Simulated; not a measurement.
**linear Fe chain, moments started antiparallel under tension and compression**

Does stretching change the magnetism or the channel count of the linear Fe chain, moments started antiparallel?

Method: DFT PBE, plane waves, PAW; relaxation of a chain's period, in the first sound run; inputs show where later runs differ.

In doubt: warnings of the run leave room for a lower electronic state, so energies may not be the lowest and differences between runs may mislead.

## Step 1: The starting structure

The cell holds 2 atoms: 2 Fe. Cell: a = 7.500 Å, b = 7.500 Å, c = 5.016 Å, α = 90.0°, β = 90.0°, γ = 90.0°. Vacuum lies along a and b. The structure's axis is c.

## Step 2: Relaxing the period

Band widths follow the bond lengths, so the chain is relaxed first. The atoms and the third cell vector are free; the box across stays fixed as vacuum. Moments are seeded so that a magnetic state can form if it lies lower. A Fermi-Dirac smearing is set since the result may be a metal. The pressure printed is a third of the stress's trace over the whole box, vacuum included; only the stress along the axis is relaxed.

Contents of input.yaml:

```yaml
crystal:
  lattice:
    - [7.5, 0.0, 0.0]
    - [0.0, 7.5, 0.0]
    - [0.0, 0.0, 5.016]
  atoms:
    - { symbol: Fe, position: [0.5, 0.5, 0.0], spin: 3.0 }
    - { symbol: Fe, position: [0.5, 0.5, 0.5], spin: -3.0 }
magnetization:
  spin_polarized: true
kpoints:
  mp_grid: { grid: [1, 1, 16] }
scf:
  occupations: { method: fermi_dirac, width: 0.05 }
hamiltonian:
  xc: pbe
relax:
  cell: { fix: [a, b, alpha, beta, gamma] }
  max_steps: 60
```

The run is started by

```
$ dft run input.yaml --threads 4 --pin off --max-ram 8192MiB --backend cpu --events-out ev --progress --plain --runs-dir out
```

Numbers of over 12 decimals in the logs are rounded to 6 here.

The log of the run:

```text
Engine: dft, aarch64-unknown-linux-gnu
Pseudopotentials: kind: paw
Pseudopotential: Fe, paw, valence charge 16, recommended cutoff 420 eV (normal), Fe.paw
Functional definition: PBE
  parameter kappa = 0.804
  parameter beta = 0.066725
  exchange = pbe_x(kappa = kappa, mu = beta*pi^2/3)
  correlation = pbe_c(beta = beta)
Crystal: 2 atoms, lattice volume = 282.150 Å³
Basis set: ecut = 420 eV, 5545 PW (Γ), exchange–correlation on 108×108×72 points (8 copies of the dense FFT grid, shifted against one another)
Bands: 23, of which v1, the nominal top of the filled ones, is band 16 counted from 1 (15 counted from 0)
Symmetry: 16 space group operations
Space group: P4/mmm (ITA 123), of the structure as read, at distance tolerance 6.6e-5 Å
Magnetic group: BNS 123.348 (UNI 1008), of the structure as read, at distance tolerance 6.6e-5 Å
k-points: 9 of 16
Non-local potential: Fe, projectors of the file, l = 0: 3, l = 1: 2, l = 2: 3, l = 3: 1
PAW form: soft (Blöchl's): semilocal exchange-correlation on the pseudo side does not see the compensation charge
PAW one-centre angular grid: Fe, 590 points (default); XC on 64 Gauss nodes
Initial density: superposition of atomic densities (neutral atoms: chi_scale 0, normalization atom)
Starting moments: Σ|m| = 6 μB on 2 of 2 sites
Starting magnetic order: antiferromagnet; a translation exchanges its spin sublattices: spin-degenerate at every k-point
Initial wavefunctions: pseudopotential atomic-orbital guess
Functional: x = pbe(κ = 0.804, μ = 0.219515), c = pbe(β = 0.066725)
SCF iter   1: F=—  HF=-8952.466581 eV  |F-HF|=—  |Δ(HF+E_count)|=         —  Δρ=2.08e-2 (↑2.08e-2 ↓2.08e-2)  dr2=2.71e0  dr2_m=5.62e-1  M=0.000 μB ∫|m|=6.736 μB  β_m=0.30  ethr=3.10e-3  ⟨swp⟩=6.9  Hψ=1002  notcnv=0
Mixer restart at iter 1: flushing history
preconditioner: auto → LDOS  [metal: Δε(μ)=0.103 eV  Ē_g=3.642 eV  σ=0.050 eV  W_gap=0.47  n_scr=38 (ndim 8)  ℏωp=8.8 eV  f_vac=0.670  D(μ)=18.55/eV (n_scr^D=188)]
spin=Collinear: LDOS preconditioning applied to the charge; magnetization (m = ρ↑ − ρ↓) channel mixes plain (no charge-response kernel on spin).
SCF iter   2: F=—  HF=-8952.938558 eV  |F-HF|=—  |Δ(HF+E_count)|=   4.72e-1  Δρ=1.38e-2 (↑1.38e-2 ↓1.38e-2)  dr2=8.92e-1  dr2_m=3.23e-1  M=0.000 μB ∫|m|=6.813 μB  β_m=0.56  ethr=3.10e-3  ⟨swp⟩=2.8  Hψ=413  notcnv=0
SCF iter   3: F=—  HF=-8953.662626 eV  |F-HF|=—  |Δ(HF+E_count)|=   7.24e-1  Δρ=5.11e-3 (↑5.11e-3 ↓5.11e-3)  dr2=4.47e-2  dr2_m=3.88e-2  M=0.000 μB ∫|m|=6.922 μB  β_m=0.66  ethr=2.79e-3  ⟨swp⟩=3.0  Hψ=373  notcnv=0
SCF iter   4: F=—  HF=-8953.789910 eV  |F-HF|=—  |Δ(HF+E_count)|=         —  Δρ=2.24e-3 (↑2.24e-3 ↓2.24e-3)  dr2=1.29e-2  dr2_m=6.21e-3  M=0.000 μB ∫|m|=6.953 μB  β_m=0.66  ethr=1.40e-4  ⟨swp⟩=3.2  Hψ=492  notcnv=0
Mixer restart at iter 4: flushing history
SCF iter   5: F=—  HF=-8953.799624 eV  |F-HF|=—  |Δ(HF+E_count)|=   9.71e-3  Δρ=1.65e-3 (↑1.65e-3 ↓1.65e-3)  dr2=3.40e-3  dr2_m=3.63e-3  M=0.000 μB ∫|m|=6.945 μB  β_m=0.83  ethr=4.02e-5  ⟨swp⟩=2.0  Hψ=337  notcnv=0
SCF iter   6: F=—  HF=-8953.809500 eV  |F-HF|=—  |Δ(HF+E_count)|=   9.88e-3  Δρ=1.44e-3 (↑1.44e-3 ↓1.44e-3)  dr2=4.18e-3  dr2_m=2.64e-3  M=0.000 μB ∫|m|=6.963 μB  β_m=0.31  ethr=1.06e-5  ⟨swp⟩=2.0  Hψ=414  notcnv=0
SCF iter   7: F=—  HF=-8953.813186 eV  |F-HF|=—  |Δ(HF+E_count)|=   3.69e-3  Δρ=1.05e-3 (↑1.05e-3 ↓1.05e-3)  dr2=1.27e-3  dr2_m=1.57e-3  M=0.000 μB ∫|m|=6.961 μB  β_m=0.52  ethr=1.06e-5  ⟨swp⟩=2.6  Hψ=376  notcnv=0
SCF iter   8: F=—  HF=-8953.817196 eV  |F-HF|=—  |Δ(HF+E_count)|=   4.01e-3  Δρ=2.72e-4 (↑2.72e-4 ↓2.72e-4)  dr2=8.01e-5  dr2_m=1.16e-4  M=0.000 μB ∫|m|=6.972 μB  β_m=0.76  ethr=3.98e-6  ⟨swp⟩=2.0  Hψ=475  notcnv=0
SCF iter   9: F=—  HF=-8953.817397 eV  |F-HF|=—  |Δ(HF+E_count)|=   2.01e-4  Δρ=2.72e-4 (↑2.72e-4 ↓2.72e-4)  dr2=9.78e-5  dr2_m=9.79e-5  M=0.000 μB ∫|m|=6.970 μB  β_m=0.76  ethr=2.50e-7  ⟨swp⟩=2.0  Hψ=414  notcnv=0
SCF iter  10: F=—  HF=-8953.817499 eV  |F-HF|=—  |Δ(HF+E_count)|=   1.02e-4  Δρ=1.27e-4 (↑1.27e-4 ↓1.27e-4)  dr2=1.96e-5  dr2_m=2.15e-5  M=0.000 μB ∫|m|=6.970 μB  β_m=0.70  ethr=2.50e-7  ⟨swp⟩=2.0  Hψ=361  notcnv=0
SCF iter  11: F=—  HF=-8953.817578 eV  |F-HF|=—  |Δ(HF+E_count)|=   7.89e-5  Δρ=2.82e-5 (↑2.82e-5 ↓2.82e-5)  dr2=1.12e-6  dr2_m=1.02e-6  M=0.000 μB ∫|m|=6.970 μB  β_m=0.85  ethr=6.13e-8  ⟨swp⟩=2.0  Hψ=339  notcnv=0
SCF iter  12: F=—  HF=-8953.817580 eV  |F-HF|=—  |Δ(HF+E_count)|=   1.81e-6  Δρ=3.08e-6 (↑3.08e-6 ↓3.08e-6)  dr2=1.09e-8  dr2_m=1.28e-8  M=0.000 μB ∫|m|=6.970 μB  β_m=0.92  ethr=3.49e-9  ⟨swp⟩=2.0  Hψ=351  notcnv=0
SCF iter  13: F=-8953.817580 eV  HF=-8953.817580 eV  |F-HF|=5.60e-10  |Δ(HF+E_count)|=   6.10e-8  Δρ=2.93e-6 (↑2.93e-6 ↓2.93e-6)  dr2=1.55e-8  dr2_m=1.14e-8  M=0.000 μB ∫|m|=6.970 μB  ethr=3.41e-11  ⟨swp⟩=1.3  Hψ=643  notcnv=0
SCF 1 converged in 13 iterations: F = -8953.817580 eV  dr2 = 1.55e-8
  greatest PAW one-centre occupation: 1.004 electrons in one spin orbital (limit 2), on the Fe atom at site 1 (counted from 0), in its partial waves of l = 1
relax step   1: F+E_penalty+E_count = -8953.81757994 eV  Δ(F+E_penalty+E_count) = +0.000e0 eV  max|allowed force component| = 0.000e0 eV/Å  Δτ_max = 0.0000 Å  P = -0.594 GPa  Ω = 282.150 Å³  fix = [a, b, alpha, beta, gamma]  reactions: a -0.117, b -0.117 GPa  (13 SCF iters, dr2 threshold 1.00e-7 eV, accepted)
Crystal: 2 atoms, lattice volume = 275.439 Å³
Basis set: ecut = 420 eV, 5369 PW (Γ), exchange–correlation on 108×108×72 points (8 copies of the dense FFT grid, shifted against one another)
Initial density: handed on by an earlier stage of this run
Starting moments: Σ|m| = 6 μB on 2 of 2 sites; this step starts from the density that it was given
Initial wavefunctions: those handed on with the density
iter 1 solved again at ethr=2.68e-5 eV; its pass at ethr=3.10e-3 eV (dr2=8.57e-3 eV) is discarded
SCF iter   1: F=—  HF=-8953.875954 eV  |F-HF|=—  |Δ(HF+E_count)|=         —  Δρ=1.75e-3 (↑1.75e-3 ↓1.75e-3)  dr2=9.77e-3  dr2_m=3.79e-3  M=0.000 μB ∫|m|=6.898 μB  β_m=0.65  ethr=2.68e-5  ⟨swp⟩=2.2  Hψ=1158  notcnv=0
preconditioner: auto → LDOS  [metal: Δε(μ)=0.092 eV  Ē_g=3.835 eV  σ=0.050 eV  W_gap=0.43  n_scr=10 (ndim 8)  ℏωp=8.9 eV  f_vac=0.699  D(μ)=6.84/eV (n_scr^D=46)]
spin=Collinear: LDOS preconditioning applied to the charge; magnetization (m = ρ↑ − ρ↓) channel mixes plain (no charge-response kernel on spin).
SCF iter   2: F=—  HF=-8953.873865 eV  |F-HF|=—  |Δ(HF+E_count)|=   2.09e-3  Δρ=6.05e-4 (↑6.05e-4 ↓6.05e-4)  dr2=8.28e-4  dr2_m=4.63e-4  M=0.000 μB ∫|m|=6.888 μB  β_m=0.49  ethr=2.68e-5  ⟨swp⟩=2.0  Hψ=378  notcnv=0
[...]
relax step   3: F+E_penalty+E_count = -8953.94640294 eV  Δ(F+E_penalty+E_count) = -7.152e-2 eV  max|allowed force component| = 0.000e0 eV/Å  Δτ_max = 0.0000 Å  P = -0.239 GPa  Ω = 261.685 Å³  energy of the carried Pulay correction = +1.319e-3 eV  fix = [a, b, alpha, beta, gamma]  reactions: a -0.115, b -0.115 GPa  (17 SCF iters, dr2 threshold 2.00e-7 eV, accepted)
[...]
relax step   4: F+E_penalty+E_count = -8953.95264732 eV  Δ(F+E_penalty+E_count) = -6.244e-3 eV  max|allowed force component| = 0.000e0 eV/Å  Δτ_max = 0.0000 Å  P = +0.009 GPa  Ω = 251.675 Å³  energy of the carried Pulay correction = +1.999e-3 eV  fix = [a, b, alpha, beta, gamma]  reactions: a -0.118, b -0.118 GPa  (12 SCF iters, dr2 threshold 2.00e-7 eV, accepted)
[...]
relax step   5: F+E_penalty+E_count = -8953.95594270 eV  Δ(F+E_penalty+E_count) = -3.295e-3 eV  max|allowed force component| = 0.000e0 eV/Å  Δτ_max = 0.0000 Å  P = -0.064 GPa  Ω = 255.196 Å³  energy of the carried Pulay correction = +1.757e-3 eV  fix = [a, b, alpha, beta, gamma]  reactions: a -0.117, b -0.117 GPa  (10 SCF iters, dr2 threshold 1.75e-7 eV, accepted)
Basis set: ecut = 420 eV, 5023 PW (Γ), exchange–correlation on 108×108×64 points (8 copies of the dense FFT grid, shifted against one another)
Initial wavefunctions: pseudopotential atomic-orbital guess (no wavefunctions were taken with the density)
iter 1 solved again at ethr=3.16e-7 eV; its pass at ethr=3.10e-3 eV (dr2=1.01e-4 eV) is discarded
SCF iter   1: F=—  HF=-8953.954324 eV  |F-HF|=—  |Δ(HF+E_count)|=         —  Δρ=8.76e-5 (↑8.76e-5 ↓8.76e-5)  dr2=4.07e-5  dr2_m=2.21e-6  M=0.000 μB ∫|m|=6.242 μB  β_m=0.65  ethr=3.16e-7  ⟨swp⟩=3.0  Hψ=1499  notcnv=0
preconditioner: auto → LDOS  [metal: Δε(μ)=0.048 eV  Ē_g=3.925 eV  σ=0.050 eV  W_gap=0.23  n_scr=8 (ndim 8)  ℏωp=9.3 eV  f_vac=0.707  D(μ)=12.13/eV (n_scr^D=104)]
spin=Collinear: LDOS preconditioning applied to the charge; magnetization (m = ρ↑ − ρ↓) channel mixes plain (no charge-response kernel on spin).
SCF iter   2: F=—  HF=-8953.954224 eV  |F-HF|=—  |Δ(HF+E_count)|=   1.00e-4  Δρ=6.57e-5 (↑6.57e-5 ↓6.57e-5)  dr2=2.69e-5  dr2_m=1.91e-6  M=0.000 μB ∫|m|=6.240 μB  β_m=0.54  ethr=1.27e-7  ⟨swp⟩=2.0  Hψ=332  notcnv=0
SCF iter   3: F=—  HF=-8953.954217 eV  |F-HF|=—  |Δ(HF+E_count)|=   6.76e-6  Δρ=2.96e-5 (↑2.96e-5 ↓2.96e-5)  dr2=3.40e-6  dr2_m=1.03e-6  M=0.000 μB ∫|m|=6.240 μB  β_m=0.71  ethr=8.40e-8  ⟨swp⟩=1.0  Hψ=207  notcnv=0
SCF iter   4: F=—  HF=-8953.954220 eV  |F-HF|=—  |Δ(HF+E_count)|=   2.69e-6  Δρ=2.41e-5 (↑2.41e-5 ↓2.41e-5)  dr2=3.03e-6  dr2_m=4.01e-7  M=0.000 μB ∫|m|=6.240 μB  β_m=0.69  ethr=1.06e-8  ⟨swp⟩=2.0  Hψ=333  notcnv=0
SCF iter   5: F=—  HF=-8953.954220 eV  |F-HF|=—  |Δ(HF+E_count)|=   6.51e-8  Δρ=4.17e-6 (↑4.17e-6 ↓4.17e-6)  dr2=1.26e-8  dr2_m=3.06e-8  M=0.000 μB ∫|m|=6.240 μB  β_m=0.70  ethr=9.48e-9  ⟨swp⟩=2.0  Hψ=334  notcnv=0
SCF iter   6: F=—  HF=-8953.954220 eV  |F-HF|=—  |Δ(HF+E_count)|=  1.09e-11  Δρ=4.67e-6 (↑4.67e-6 ↓4.67e-6)  dr2=2.08e-8  dr2_m=3.64e-8  M=0.000 μB ∫|m|=6.240 μB  β_m=0.70  ethr=3.94e-11  ⟨swp⟩=2.0  Hψ=361  notcnv=0
SCF iter   7: F=—  HF=-8953.954220 eV  |F-HF|=—  |Δ(HF+E_count)|=   1.26e-7  Δρ=1.87e-6 (↑1.87e-6 ↓1.87e-6)  dr2=3.44e-9  dr2_m=4.82e-9  M=0.000 μB ∫|m|=6.240 μB  β_m=0.85  ethr=3.94e-11  ⟨swp⟩=2.0  Hψ=361  notcnv=0
SCF iter   8: F=—  HF=-8953.954220 eV  |F-HF|=—  |Δ(HF+E_count)|=   5.57e-9  Δρ=1.29e-6 (↑1.29e-6 ↓1.29e-6)  dr2=2.84e-9  dr2_m=2.47e-9  M=0.000 μB ∫|m|=6.240 μB  β_m=0.72  ethr=1.08e-11  ⟨swp⟩=3.0  Hψ=422  notcnv=0
SCF iter   9: F=—  HF=-8953.954220 eV  |F-HF|=—  |Δ(HF+E_count)|=   3.28e-8  Δρ=1.47e-7 (↑1.47e-7 ↓1.47e-7)  dr2=3.99e-11  dr2_m=1.91e-11  M=0.000 μB ∫|m|=6.240 μB  β_m=0.85  ethr=8.86e-12  ⟨swp⟩=2.2  Hψ=363  notcnv=0
SCF iter  10: F=—  HF=-8953.954220 eV  |F-HF|=—  |Δ(HF+E_count)|=   3.06e-8  Δρ=4.31e-8 (↑4.31e-8 ↓4.31e-8)  dr2=1.08e-12  dr2_m=3.49e-12  M=0.000 μB ∫|m|=6.240 μB  β_m=0.78  ethr=1.00e-12  ⟨swp⟩=2.2  Hψ=290  notcnv=0
SCF iter  11: F=-8953.954220 eV  HF=-8953.954220 eV  |F-HF|=1.96e-10  |Δ(HF+E_count)|=  9.51e-10  Δρ=7.31e-9 (↑7.31e-9 ↓7.31e-9)  dr2=1.18e-13  dr2_m=5.33e-14  M=0.000 μB ∫|m|=6.240 μB  ethr=1.00e-12  ⟨swp⟩=4.0  Hψ=884  notcnv=0
SCF 6 converged in 11 iterations: F = -8953.954220 eV  dr2 = 1.18e-13
relax step   6: F+E_penalty+E_count = -8953.95421969 eV  Δ(F+E_penalty+E_count) = +1.723e-3 eV  max|allowed force component| = 0.000e0 eV/Å  Δτ_max = 0.0000 Å  P = -0.064 GPa  Ω = 255.196 Å³  fix = [a, b, alpha, beta, gamma]  reactions: a -0.117, b -0.117 GPa  stress off target by 4.23e-2 GPa on what of the cell is left free  SCF on the basis re-selected at this cell (its energy is not comparable with the rows above)  (11 SCF iters)
basis re-selected at this cell: Δ(F+E_penalty+E_count) = +1.723e-3 eV, ΔP = +0.001 GPa vs the last step (what re-selecting the basis moved, of the pressure what is left beyond the Pulay correction that the steps carried, after the strain that the cell walked since its last selection, with what the two solves' SCF thresholds leave and, on support functions, any second-order correction that the steps lacked; it is no measure of the basis error at this ecutwfc). The dense FFT grid was sized anew with the basis: this SCF ran on 54×54×32 points, the steps before it on 54×54×36, so part of this shift can come from that change (see relax.cell in the input reference). [rest of the remark cut]
WARN: an SCF from ferromagnetic starting moments (-3.00, -3.00 Bohr magnetons, atom by atom) was not made, by what the run has read of turns of its moments that order reads lower: the deck asks for what bars it, or types moments that do (magnetization.spin_polarized, in the input reference, names some of the keys), or the run goes by scf.lower_state_search: light, the default, which as a rule tries one only behind a  [...]
SCF converged after 11 iterations
Magnetization: 0.0000 μB (16.0000 up, 16.0000 down)
Absolute magnetization: 6.2401 μB (∫|ρ↑−ρ↓|, with the PAW one-centre terms)
Spin contamination: 2.4711 ħ² per cell (⟨S²⟩ above its minimum at these occupations)
Per-site moments (μB) at R_I (Å): [(2.618387, 0.935720), (-2.618387, 0.935720)]
Free energy (F): -8953.954220 eV
Harris-Foulkes:  -8953.954220 eV  (|F-HF|=1.96e-10)
Internal energy: -8953.864840 eV  (E = F + TS)
E sigma→0 (E₀):  -8953.909530 eV
Entropy (-TS):   -0.089380 eV (-44.690 meV/atom)
Fermi energy:    -1.754076 eV
--- Per-component energies (eV) ---
  E_band       = -1080.608662
  E_kinetic    = 691.198590
  E_local      = -11442.920349  (includes V_loc(G=0)·N_el)
  E_nonlocal   = 456.520135
  E_hartree    = 5062.392972
  E_xc         = -226.184419
  E_vxc        = -290.338857  (∫ρ·V_xc dr)
  E_paw        = -2745.260778  (= ΣΔE_a)
  E_vpaw       = -619.855800  (= ΣTr[D̂ρ^β])
  E_aug_tail   = 0.001664  (compensation charges beyond the density's cutoff)
  E_ewald      = -749.612657
  E_smearing   = -0.089380  (= −TS)
  E_closure    = 0.000000  (closes the sum)
  Σ components = -8953.954220   (vs F -8953.954220, Δ=0.00e0)
--- Forces (eV/Å), atoms counted from 1 ---
  atom   1  Fe     0.00000000     0.00000000     0.00000000
  atom   2  Fe    -0.00000000     0.00000000     0.00000000
  max |Σ_I F_I| component: 2.02e-28 eV/Å
--- Stress (GPa, compression-positive) ---
       -0.116821       0.000000       0.000000
        0.000000      -0.116821       0.000000
        0.000000       0.000000       0.042318
  P = ⅓ Tr σ = -0.0638 GPa (-0.638 kbar)
--- Relaxed structure (5 steps of the walk, 5 accepted, 1 SCFs on fresh bases) ---
  F+E_penalty+E_count = -8953.95421969 eV   max|allowed force component| = 0.000e0 eV/Å   (the final SCF, on the basis selected at the relaxed cell)
  cell:  # Å, volume = 255.1963 Å³
    - [7.5, 0.0, 0.0]
    - [0.0, 7.5, 0.0]
    - [0.0, 0.0, 4.536823]
  atoms:
    - { symbol: Fe, position: [0.5, 0.5, 0.0] }
    - { symbol: Fe, position: [0.5, 0.5, 0.5] }
```

Elapsed: 9.7 s, on 4 threads of Arm Neoverse V2, shared host; peak memory 0.58 GiB; 35 s of CPU time.

Relaxation path:

```tsv
step	energy less that of the first step (eV)	largest force component (eV/Å)	pressure (GPa)	volume (Å³)
1	0.0000	0.0000	-0.59	282.15
2	-0.0573	0.0000	-0.46	275.44
3	-0.1288	0.0000	-0.24	261.68
4	-0.1351	0.0000	0.01	251.68
5	-0.1384	0.0000	-0.06	255.20
6*	-0.1366	0.0000	-0.06	255.20
```

Relaxation steps marked * repeat the geometry before them on a plane-wave basis chosen anew for their cell, so energy and pressure can jump there.

The run keeps the 16 symmetry operations that it works with, so distortions that break them were not tested.

```tsv
cell as run	before	after	change
c (Å)	5.016	4.537	-9.6 %
```

The relaxed structure:

```
Fe
1.0
     7.50000    0.00000    0.00000
     0.00000    7.50000    0.00000
     0.00000    0.00000    4.53682
Fe
2
Cartesian
  3.7500 3.7500 0.0000
  3.7500 3.7500 2.2684
```

This step gave:

```yaml
energy_at_zero_smearing: -8953.9095 eV
absolute_moment: 6.240 μB
cell_length_along_the_wire: 4.537 Å
```

Site moment by atom:

```tsv
atom	site moment (μB)
Fe1	2.62
Fe2	-2.62
```

The cell's length comes to 4.537 Å with an absolute moment of 6.24 μB a cell.

(Continued in part 2 of 3.)

[Logs are printed without paths, hosts, clocks, repeated set-up lines and the standing remarks that a program may print on its own settings, such as how far it seeks lower states.]

[Hosts, paths, dates, database ids (printed as entryN), source tags and the programs' standing remarks are cut or masked in the printed files.]
